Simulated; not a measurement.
## BiAs (model cell, started as rocksalt type), mode at Γ of 135.8i cm⁻¹, pattern of space group no. 160: energy from the parent against largest atomic shift, fitted and tested on a withheld row

System: BiAs (model cell, started as rocksalt type), mode at Γ of 135.8i cm⁻¹, pattern of space group no. 160, 1 Bi and 1 As in the cell. Cell as run: a = 4.266, b = 4.266, c = 4.266 Å, angles 60.0, 60.0, 60.0°, 2 atoms. From the study “BiAs (model cell, started as rocksalt type): a soft mode frozen in”.

Method: DFT PBE, scalar-relativistic, plane waves, PAW. Settings shared by all rows: cutoff 420 eV, 12×12×12 k-mesh, Methfessel-Paxton occupations, smearing width 0.2 eV. Each path keeps the symmetry of its pattern, so a lower phase may lie along a pattern not tried. Spin-orbit coupling is left out, which can matter for the heavy elements here. The starting cell was built on a prototype and not taken from a measurement, so the phase need not exist.

The table, with one value held back:

```
largest atomic shift (Å)  energy from the parent (meV/atom)
                       0                                0.0
                    0.04                               -2.7
                    0.08                               -9.5
                    0.14                              -21.5
                    0.22                              -28.6
                    0.32                               -6.0
                    0.45                                  ?
```

Choose a law, fit it, and give the withheld energy from the parent (largest atomic shift = 0.45 Å).

**Law.** Measured from the parent, where it is zero, the energy is expanded in even powers of the amplitude, as for a mode whose two signs are alike. In symbols, E = c2 u² + c4 u⁴ + c6 u⁶, with energy from the parent in meV/atom.

**Fit.** Least squares on 5 rows gives c2 = -1564.3, c4 = 25008.9 and c6 = -100636.

```
largest atomic shift (Å)  computed     fit  computed − fit
                    0.04      -2.7   -2.44           -0.26
                    0.08      -9.5   -9.01           -0.49
                    0.14     -21.5  -21.81            0.31
                    0.22     -28.6  -28.54           -0.06
                    0.32      -6.0   -6.00            0.00
```

The quadratic term is negative, so the parent is unstable along this mode; the fit's minimum lies at u = 0.205 Å, 29 meV/atom down.

**Prediction.** At largest atomic shift = 0.45 Å the law predicts -126.91 meV/atom. The computed value is 92.3 meV/atom, 219.21 above the prediction (172.7 % of it). The row lies beyond the fitted rows, so this is an extrapolation. The miss is 770 times the rms residual of the fit, 0.28.

So the prediction fails: the law follows the fitted rows but not this one.

Wall times in the study that this comes from, which may hold more runs than are used here (PBE, BiAs, 2 atoms, cutoff 420 eV), all on 4 threads of Arm Neoverse V2, shared host:

| run | k-mesh | q-mesh | runs | wall time |
| --- | --- | --- | --- | --- |
| SCF | 6×6×6 | – | 1 | 0.4 s |
| cell relaxation | 12×12×12 | – | 3 | 3.9 to 21 s each |
| DFPT phonons | 12×12×12 | – | 1 | 11 s |
| DFPT phonons | 12×12×12 | 4×4×4 | 1 | 5.5 min |
| SCF | 12×12×12 | – | 14 | 0.87 to 5.8 s each |
| cell relaxation | 10×10×10 | – | 1 | 9.3 s |
| DFPT phonons | 10×10×10 | – | 1 | 2.4 min |

[Logs are printed without paths, hosts, clocks, repeated set-up lines and the standing remarks that a program may print on its own settings, such as how far it seeks lower states.]

[Hosts, paths, dates, database ids (printed as entryN), source tags and the programs' standing remarks are cut or masked in the printed files.]
